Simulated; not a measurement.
Records of electronic-structure calculations.

**Molecular dynamics of random rock-salt alloy of LiF and LiH (64 atoms)**

The cell holds 64 atoms: 32 Li, 24 H and 8 F. Its edges and angles: a = 8.138 Å, b = 8.138 Å, c = 8.138 Å, α = 90.0°, β = 90.0°, γ = 90.0°. It derives from LiF (rock-salt) and LiH, repeated 2×2×2. rock-salt LiF, 2 x 2 x 2 conventional cells, 24 of 32 F sites given to H at random (x = 0.750), lattice by Vegard's rule (a = 4.069 A); not relaxed, displaced by a Gaussian of 0.02 A.

```
method                                                       : Kohn-Sham DFT, PBE, PAW (set soft_2), plane waves
program                                                      : unnamed code
settings of one run                                          : cutoff 420 eV, 1×1×1 k-mesh, fixed occupations
cost                                                         : 2 runs, 3.2 min in all on 4 threads of Arm Neoverse V1, shared host (the runs of this entry)
notes                                                        : One k-point samples the zone, so gaps and level spacings can miss the band edges. The run spans 0.10 ps, too short for its means to be equilibrium values. The pressure of a single frame lacks the kinetic term, about 0.36 GPa here. The host structure and its lattice constant were typed by rule, without a check against the phase diagram.
mean temperature, second half                                : 216.9 K
temperature swing, second half                               : 13.2 K
slope of the conserved energy against time, by least squares : 0.01 meV/atom/ps
free energy per atom                                         : -209.9932 eV/atom
density                                                      : 1.227 g/cm³
pressure                                                     : 0.5507 GPa
r.m.s. force component                                       : 0.2151 eV/Å
spacing of highest filled and lowest empty level             : 4.065 eV
wall time of the 2 DFT runs                                  : 3.2 min
```

Over the second half of 100 fs the temperature averages 217 K with swings of 13 K r.m.s. The conserved energy stays within 0.027 meV/atom, peak to peak. The mean temperature of 217 K lies well off the 400 K of the input: without a thermostat, part of the starting kinetic energy flows into potential energy (about half from a start near a minimum).

[Logs are printed without paths, hosts, clocks, repeated set-up lines and the standing remarks that a program may print on its own settings, such as how far it seeks lower states.]

[Hosts, paths, dates, database ids (printed as entryN), source tags and the programs' standing remarks are cut or masked in the printed files.]
